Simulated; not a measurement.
Entries from a set of simulations; values are calculated unless marked as measured.

```json
{"subject": "Li2Sc (built on the sites of a database entry of ScCu2): phonons and vibrational spectra", "lattice_ang": [[-1.7041, 1.7041, 5.1418], [1.7041, -1.7041, 5.1418], [1.7041, 1.7041, -5.1418]], "atoms": [["Sc", 0.0, 0.0, 1.0], ["Li", 0.6839, 0.6839, 0.0], ["Li", 0.3161, 0.3161, 0.0]], "method": "DFT PBEsol, scalar-relativistic, plane waves, PAW", "program": "unnamed code", "settings_of_one_run": "cutoff 420 eV, 20×20×20 k-mesh, 2×2×2 q-mesh, Methfessel-Paxton occupations, smearing width 0.2 eV", "cost": "2 runs, 14 min in all on 8 threads of Arm Neoverse N1, shared host (the runs of this entry)", "notes": "The structure was built from a prototype and need not be the compound’s stable phase. With no gap, or one that is small against the smearing, the frequencies hang on the k mesh and the smearing, most of all near Kohn anomalies. The phonon runs are without spin polarisation, although the cell has an odd electron count. The starting cell was built on a prototype and not taken from a measurement, so the phase need not exist. The q mesh stands for a supercell only 6.8 Å across, so branches between the solved wavevectors are rough. These are harmonic frequencies at zero temperature: anharmonic shifts, linewidths and thermal expansion are left out.", "results": {"space_group_within_0p01_a": "I4/mmm", "volume_per_atom": "19.9 Å³", "electronic_character": "no gap on this mesh", "highest_optical_mode_at_the_zone_centre_no_lo_to_term": "374 cm⁻¹", "lowest_optical_zone_centre_mode": "234 cm⁻¹", "lowest_mode_on_the_q_mesh_acoustic_modes_at_gamma_apart": "83.4 cm⁻¹", "highest_frequency_on_the_path_or_at_a_solved_wavevector": "386 cm⁻¹", "zero_point_energy_per_atom": "43.7 meV", "heat_capacity_at_300_k": "22.1 J/(mol atoms K)", "vibrational_entropy_at_300_k": "26.9 J/(mol atoms K)", "debye_temperature_second_moment": "479 K", "imaginary_modes_on_the_2x2x2_q_mesh": "none"}}
```

[Logs are printed without paths, hosts, clocks, repeated set-up lines and the standing remarks that a program may print on its own settings, such as how far it seeks lower states.]

[Hosts, paths, dates, database ids (printed as entryN), source tags and the programs' standing remarks are cut or masked in the printed files.]
